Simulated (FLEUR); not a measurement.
**Collinear magnetic orders of TiClO with FLEUR**

Aim: find out whether TiClO carries moments, and which collinear order costs least.

Program: FLEUR MaX-R8.1. Level of theory: LDA (VWN) with U = 3.9 eV, J = 0.9 eV on Ti d; all-electron FLAPW, Dirac cores, scalar-relativistic bands. Results are calculated unless marked as measured.

The database entry behind the starting cell differs from later determinations by our own check (old inner coordinates), so it need not match the best structure at ambient conditions.

## Step 1: Set-up

The structure is orthorhombic, space group Pmmn (No. 59). The conventional cell has a = 3.380 Å, b = 3.790 Å, c = 8.030 Å, α = 90.00°, β = 90.00°, γ = 90.00°. Ti has 4 O at 1.95 to 2.26 Å and 2 Cl at 2.32 Å nearest. Nearest to Cl lie 2 Ti at 2.32 Å. Nearest to O lie 4 Ti at 1.95 to 2.26 Å. Farther neighbours and most contacts between anions are not listed.

As a file:

```cif
data_structure
_symmetry_space_group_name_H-M 'Pmmn:1'
_symmetry_Int_Tables_number 59
_cell_length_a 3.3800
_cell_length_b 3.7900
_cell_length_c 8.0300
_cell_angle_alpha 90.000
_cell_angle_beta 90.000
_cell_angle_gamma 90.000
_cell_volume 102.87
loop_
_atom_site_label
_atom_site_type_symbol
_atom_site_symmetry_multiplicity
_atom_site_Wyckoff_symbol
_atom_site_fract_x
_atom_site_fract_y
_atom_site_fract_z
_atom_site_occupancy
Ti1 Ti 2 b 0.00000 0.50000 0.12200 1
Cl1 Cl 2 a 0.50000 0.50000 0.32000 1
O1 O 2 a 0.50000 0.50000 0.93500 1
```

## Step 2: Start 1: ferro ++

The parallel start is the test of whether parallel moments hold. A Hubbard U acts on the open shell, since semilocal functionals spread its electrons too much.

inpgen writes inp.xml from crystal.txt; cutoffs, mixing, functional, smearing and local orbitals are then set in the file. The k list default-1 (kpts.xml, not shown) is a Γ-centred 6×6×6 mesh; where the ranks do not divide the number of points, some are split in two of half the weight.

Contents of inp.xml:

```
<?xml version="1.0" encoding="UTF-8" standalone="no"?>
<fleurInput fleurInputVersion="0.39">
   <comment>
      TiClO
   </comment>
   <calculationSetup>
      <cutoffs Kmax="4.4" Gmax="13.2" GmaxXC="13.2" numbands="0"/>
      <scfLoop itmax="130" minDistance="0.0001" maxIterBroyd="15" imix="Anderson" alpha="0.05" precondParam="0.0" spinf="2.0" sdNocoIR="T"/>
      <coreElectrons ctail="T" frcor="F" kcrel="0" coretail_lmax="0"/>
      <xcFunctional name="vwn" relativisticCorrections="F"/>
      <magnetism jspins="2"/>
      <soc l_soc="F" theta="0.0" phi="0.0" spav="F"/>
      <expertModes spex="0" secvar="F"/>
      <geometryOptimization l_f="F" forcealpha="1.0" forcemix="BFGS" epsdisp="0.00001" epsforce="0.00001"/>
      <ldaU l_linMix="F" mixParam="0.05" spinf="1.0"/>
   </calculationSetup>
   <cell>
      <bzIntegration valenceElectrons="50.0" mode="hist" fermiSmearingEnergy="0.00293995">
         <kPointListSelection listName="default-1"/>
         <xi:include xmlns:xi="http://www.w3.org/2001/XInclude" href="kpts.xml"> </xi:include>
      </bzIntegration>
      <xi:include xmlns:xi="http://www.w3.org/2001/XInclude" href="sym.xml"> </xi:include>
      <bulkLattice scale="1.0">
         <bravaisMatrix>
            <row-1>    6.3872743011479995     0.0000000000000000     0.0000000000000000</row-1>
            <row-2>    0.0000000000000000     7.1620620122339993     0.0000000000000000</row-2>
            <row-3>    0.0000000000000000     0.0000000000000000    15.1745007805379988</row-3>
         </bravaisMatrix>
      </bulkLattice>
   </cell>
   <atomSpecies>
      <species name="Titanium (1.002" element="Ti" atomicNumber="22">
         <mtSphere radius="2.29" gridPoints="757" logIncrement="0.016"/>
         <atomicCutoffs lmax="8" lnonsphr="6"/>
         <electronConfig flipSpins="F">
            <coreConfig>(1s1/2) (2s1/2) (2p1/2) (2p3/2)</coreConfig>
            <valenceConfig>(3s1/2) (3p1/2) (3p3/2) (4s1/2) (3d3/2) (3d5/2)</valenceConfig>
            <stateOccupation state="(3d3/2)" spinUp="0.4" spinDown="0.4"/>
            <stateOccupation state="(3d5/2)" spinUp="1.101" spinDown="0.099"/>
         </electronConfig>
         <energyParameters s="4" p="4" d="3" f="4"/>
         <ldaU l="2" U="3.9" J="0.9" l_amf="F"/>
         <lo type="SCLO" l="0" n="3" eDeriv="0"/>
         <lo type="SCLO" l="1" n="3" eDeriv="0"/>
      </species>
      <species name="Chlorine (Cl)" element="Cl" atomicNumber="17">
         <mtSphere radius="1.98" gridPoints="655" logIncrement="0.018"/>
         <atomicCutoffs lmax="8" lnonsphr="6"/>
         <electronConfig flipSpins="F">
            <coreConfig>(1s1/2) (2s1/2) (2p1/2) (2p3/2)</coreConfig>
            <valenceConfig>(3s1/2) (3p1/2) (3p3/2)</valenceConfig>
            <stateOccupation state="(3p1/2)" spinUp="0.833333" spinDown="0.833333"/>
            <stateOccupation state="(3p3/2)" spinUp="1.666667" spinDown="1.666667"/>
         </electronConfig>
         <energyParameters s="3" p="3" d="3" f="4"/>
      </species>
      <species name="Oxygen (O)" element="O" atomicNumber="8">
         <mtSphere radius="1.3" gridPoints="431" logIncrement="0.024"/>
         <atomicCutoffs lmax="6" lnonsphr="4"/>
         <electronConfig flipSpins="F">
            <coreConfig>(1s1/2)</coreConfig>
            <valenceConfig>(2s1/2) (2p1/2) (2p3/2)</valenceConfig>
            <stateOccupation state="(2p1/2)" spinUp="0.666667" spinDown="0.666667"/>
            <stateOccupation state="(2p3/2)" spinUp="1.333333" spinDown="1.333333"/>
         </electronConfig>
         <energyParameters s="2" p="2" d="3" f="4"/>
      </species>
   </atomSpecies>
   <atomGroups>
      <atomGroup species="Titanium (1.002">
         <relPos label="                   1">-1.000/4.000 1.000/4.000 .1220000000</relPos>
         <relPos label="                   2">1.000/4.000 -1.000/4.000 -.1220000000</relPos>
         <force calculate="T" relaxXYZ="TTT"/>
      </atomGroup>
      <atomGroup species="Chlorine (Cl)">
         <relPos label="                   3">1.000/4.000 1.000/4.000 8.000/25.000</relPos>
         <relPos label="                   4">-1.000/4.000 -1.000/4.000 -8.000/25.000</relPos>
         <force calculate="T" relaxXYZ="TTT"/>
      </atomGroup>
      <atomGroup species="Oxygen (O)">
         <relPos label="                   5">1.000/4.000 1.000/4.000 -.0650000000</relPos>
         <relPos label="                   6">-1.000/4.000 -1.000/4.000 .0650000000</relPos>
         <force calculate="T" relaxXYZ="TTT"/>
      </atomGroup>
   </atomGroups>
   <output dos="F" band="F" slice="F">
      <bandDOS minEnergy="-.5*Htr" maxEnergy="0.5*Htr" sigma="0.015" storeEVData="T"/>
      <plotting iplot="0" polar="F">
         <plot TwoD="T" vec1="  1.0  0.0  0.0" vec2="  0.0  1.0  0.0" vec3="  0.0  0.0  1.0" zero="  0.0  0.0  0.0" file="plot"/>
      </plotting>
      <moessbauerParams electricFieldGradient="F" isomerShift="F" coreHyperfine="F" valenceHyperfine="F"/>
   </output>
</fleurInput>
```

Contents of crystal.txt:

```
TiClO
&input film=F cartesian=F /
3.38000000000  0.00000000000  0.00000000000
0.00000000000  3.79000000000  0.00000000000
0.00000000000  0.00000000000  8.03000000000
1.8897261246
1.0 1.0 1.0

6
22 0.00000000000  0.50000000000  0.12200000000 : 1.002
22 0.50000000000  0.00000000000  0.87800000000 : 1.002
17 0.50000000000  0.50000000000  0.32000000000
17 0.00000000000  0.00000000000  0.68000000000
8 0.50000000000  0.50000000000  0.93500000000
8 0.00000000000  0.00000000000  0.06500000000

&kpt div1=6 div2=6 div3=6 gamma=T /
```

Command:

```bash
OMP_NUM_THREADS=1 inpgen -f crystal.txt > inpgen.log  # inp.xml is then edited as shown
OMP_NUM_THREADS=1 mpirun -n 4 fleur_MPI > fleur.log
```

Output:

```text
Welcome to FLEUR        (www.flapw.de)
      MaX-Release 8.1          (www.max-centre.eu)

 ========== k-point set info ==========
 Selected k-point list: default-1
 k-point list type: mesh
 6 x 6 x 6
 Number of k points: 64

 ------------Calculation Setup---------------------------
 Number of MPI-tasks      :            4
 Number of PE/node        :            4
 Number of OMP-threads    :            1
 k-points in parallel     :            4
 pe's per k-point         :            1
 No of k-point loops      :           16
 Eigenvalue solver        :       lapack
 Number of basis functions:         1050
 Approximate size of matrices (H+S) per k-point:         0.016 GB
 --------------------------------------------------------
 no density matrix found ... skipping LDA+U
 Reset of history
 Iteration:     1   Distance:      17.57258129 me/bohr^3
 Iteration:     2   Distance:      16.20381161 me/bohr^3
 Iteration:     3   Distance:      13.83551022 me/bohr^3
 Iteration:     4   Distance:       7.35443349 me/bohr^3
 Iteration:     5   Distance:       8.41104747 me/bohr^3
 Iteration:     6   Distance:       6.74124265 me/bohr^3
 Iteration:     7   Distance:       7.19113766 me/bohr^3
 Iteration:     8   Distance:       3.75008634 me/bohr^3
 Iteration:     9   Distance:       3.33467097 me/bohr^3
 Iteration:    10   Distance:       2.82705420 me/bohr^3
 Iteration:    11   Distance:       3.11360408 me/bohr^3
 Iteration:    12   Distance:       2.85977885 me/bohr^3
 Iteration:    13   Distance:       3.36928919 me/bohr^3
 Iteration:    14   Distance:       2.82927148 me/bohr^3
 Iteration:    15   Distance:       1.15123619 me/bohr^3
 Iteration:    16   Distance:       0.74455711 me/bohr^3
 Iteration:    17   Distance:       0.61858988 me/bohr^3
 Iteration:    18   Distance:       0.40226762 me/bohr^3
 Iteration:    19   Distance:       0.10665101 me/bohr^3
 Iteration:    20   Distance:       0.07461564 me/bohr^3
 Iteration:    21   Distance:       0.06758857 me/bohr^3
 Iteration:    22   Distance:       0.03822066 me/bohr^3
 Iteration:    23   Distance:       0.02971281 me/bohr^3
 Iteration:    24   Distance:       0.00828642 me/bohr^3
 Iteration:    25   Distance:       0.00159146 me/bohr^3
 Iteration:    26   Distance:       0.00132289 me/bohr^3
 Iteration:    27   Distance:       0.00045646 me/bohr^3
 Iteration:    28   Distance:       0.00038112 me/bohr^3
 Iteration:    29   Distance:       0.00013616 me/bohr^3
 Iteration:    30   Distance:       0.00003256 me/bohr^3

 ********************************************************************
 Run finished successfully
 Stop message:
   all done
 ********************************************************************

--- out.xml (last complete iteration) ---
<iteration numberForCurrentRun="   30" overallNumber="   30">
         [... left out ...]
         <bandgap value="0.9319676597" units="eV"/>
         <sumValenceSingleParticleEnergies value="-22.8332460973" units="Htr"/>
         <FermiEnergy value="0.2136503291" units="Htr"/>
         <valenceDensity>
            <mtCharges spin="1">
               <mtCharge atomType="1" total="5.5303899" s="1.0870551" p="3.0834010" d="1.3116242" f="0.0363356"/>
               <mtCharge atomType="2" total="2.5266151" s="0.7802633" p="1.7276633" d="0.0162736" f="0.0019006"/>
               <mtCharge atomType="3" total="2.0524958" s="0.6352487" p="1.4154819" d="0.0015086" f="0.0002213"/>
            </mtCharges>
            <mtCharges spin="2">
               <mtCharge atomType="1" total="4.6688271" s="1.0814257" p="3.0785945" d="0.4612982" f="0.0354060"/>
               <mtCharge atomType="2" total="2.5140720" s="0.7806087" p="1.7244511" d="0.0080040" f="0.0007613"/>
               <mtCharge atomType="3" total="2.0599988" s="0.6363933" p="1.4223834" d="0.0010234" f="0.0001714"/>
            </mtCharges>
            <spinDependentCharge spin="1" total="26.0000000" interstitial="5.7809982" mtSpheres="20.2190018"/>
            <spinDependentCharge spin="2" total="24.0000000" interstitial="5.5142042" mtSpheres="18.4857958"/>
            <totalCharge value="50.0000000000"/>
         </valenceDensity>
         [... left out ...]
         <allElectronCharges>
            <spinDependentCharge spin="1" total="48.0000000" interstitial="5.7810825" mtSpheres="42.2189175"/>
            <spinDependentCharge spin="2" total="46.0000000" interstitial="5.5142884" mtSpheres="40.4857116"/>
            <totalCharge value="93.9999999846"/>
         </allElectronCharges>
         <magneticMomentsInMTSpheres units="muBohr">
            <globalMagMoment atomType="1" vec="0.00000   0.00000   0.86156"/>
            <localMagMoment atomType="1" vec="0.00000   0.00000   0.86156"/>
            <globalMagMoment atomType="2" vec="0.00000   0.00000   0.01254"/>
            <localMagMoment atomType="2" vec="0.00000   0.00000   0.01254"/>
            <globalMagMoment atomType="3" vec="0.00000   0.00000  -0.00750"/>
            <localMagMoment atomType="3" vec="0.00000   0.00000  -0.00750"/>
         </magneticMomentsInMTSpheres>
         <moessbauerParams unitsHFF="kG" unitsIS="e/bohr^3" unitsEFG="Htr/bohr^2">
         </moessbauerParams>
         <totalEnergy value="    -2774.2661099387" units="Htr">
            <sumOfEigenvalues value="    -1592.9007463383">
               <coreElectrons value="-1570.0675002410"/>
               <valenceElectrons value="-22.8332460973"/>
            </sumOfEigenvalues>
            <densityCoulombPotentialIntegral value="-4186.6153631926"/>
            <densityEffectivePotentialIntegral value="-4385.7736663749"/>
            <chargeDenXCDenIntegral value="-150.6366407470"/>
            <FockExchangeEnergyValence value="0.0000000000"/>
            <FockExchangeEnergyCore value="0.0000000000"/>
            <atomTypeDependentContributions atomType="1">
               <electronNucleiInteractionDifferentMTs value="2017.4226351892"/>
               <MadelungTerm value="-18.9707079673"/>
            </atomTypeDependentContributions>
            <atomTypeDependentContributions atomType="2">
               <electronNucleiInteractionDifferentMTs value="1087.1143801587"/>
               <MadelungTerm value="-18.8875168116"/>
            </atomTypeDependentContributions>
            <atomTypeDependentContributions atomType="3">
               <electronNucleiInteractionDifferentMTs value="169.7191698153"/>
               <MadelungTerm value="-11.1755985165"/>
            </atomTypeDependentContributions>
            <dftUCorrection value="-0.0953008266"/>
            <tkbTimesEntropy value="0.0000210851"/>
            <freeEnergy value="-2774.2661310238"/>
            <extrapolationTo0K value="-2774.2661204813"/>
         </totalEnergy>
         <ldaUDensityMatrix>
            <densityMatrixFor spin="1" atomType="1" uIndex="1" l="2" U="3.90000000" J="0.90000000">
               (+0.20261,+0.00000) (+0.00000,+0.00000) (-0.18292,+0.00000) (+0.00000,+0.00000) (+0.13599,+0.00000)
               (+0.00000,+0.00000) (+0.10631,+0.00000) (+0.00000,+0.00000) (-0.02323,+0.00000) (+0.00000,+0.00000)
               (-0.18292,+0.00000) (+0.00000,+0.00000) (+0.69379,+0.00000) (+0.00000,+0.00000) (-0.18292,+0.00000)
               (+0.00000,+0.00000) (-0.02323,+0.00000) (+0.00000,+0.00000) (+0.10631,+0.00000) (+0.00000,+0.00000)
               (+0.13599,+0.00000) (+0.00000,+0.00000) (-0.18292,+0.00000) (+0.00000,+0.00000) (+0.20261,+0.00000)
            </densityMatrixFor>
            <densityMatrixFor spin="2" atomType="1" uIndex="1" l="2" U="3.90000000" J="0.90000000">
               (+0.10464,+0.00000) (+0.00000,+0.00000) (+0.04335,+0.00000) (+0.00000,+0.00000) (+0.04427,+0.00000)
               (+0.00000,+0.00000) (+0.09791,+0.00000) (+0.00000,+0.00000) (-0.02473,+0.00000) (+0.00000,+0.00000)
               (+0.04335,+0.00000) (+0.00000,+0.00000) (+0.05621,+0.00000) (+0.00000,+0.00000) (+0.04335,+0.00000)
               (+0.00000,+0.00000) (-0.02473,+0.00000) (+0.00000,+0.00000) (+0.09791,+0.00000) (+0.00000,+0.00000)
               (+0.04427,+0.00000) (+0.00000,+0.00000) (+0.04335,+0.00000) (+0.00000,+0.00000) (+0.10464,+0.00000)
            </densityMatrixFor>
         </ldaUDensityMatrix>
         <ldaUDensityMatrixConvergence>
            <distance spin="1" distance="0.000004"/>
            <distance spin="2" distance="0.000001"/>
         </ldaUDensityMatrixConvergence>
         <densityConvergence units="me/bohr^3">
            <chargeDensity spin="1" distance="0.0000242816"/>
            <chargeDensity spin="2" distance="0.0000204782"/>
            <overallChargeDensity distance="0.0000309494"/>
            <spinDensity distance="0.0000325583"/>
         </densityConvergence>
      </iteration>
```

Run time: 7.3 min. Hardware: 4 MPI ranks of Intel Xeon 6975P-C (Granite Rapids), shared host; peak memory 0.51 GiB.

Spin moment in the muffin-tin sphere by atom:

```csv
atom,spin moment in the muffin-tin sphere (μB)
Ti1,0.862
Ti2,0.862
Cl3,0.013
Cl4,0.013
O5,-0.007
O6,-0.007
```

Read from the output:

```
free energy                                                       : -75491.6272 eV
program's band gap on this mesh (in a metal only a level spacing) : 0.9320 eV
magnetization                                                     : 2 μB
final state                                                       : ferromagnetic
```

After 30 cycles the largest moment stands at 0.862 μB.

(Part 1 of 3 ends here.)

[Logs and program files are shortened in this print: banners, set-up blocks, solver, clock and traceback lines can be left out without a mark of their own.]

[Logs are printed without paths, hosts, clocks, repeated set-up lines and the standing remarks that a program may print on its own settings, such as how far it seeks lower states.]

[Hosts, paths, dates, database ids (printed as entryN), source tags and the programs' standing remarks are cut or masked in the printed files.]

[Where a cell is said to come from a database of computed structures, the database is the Materials Project.]
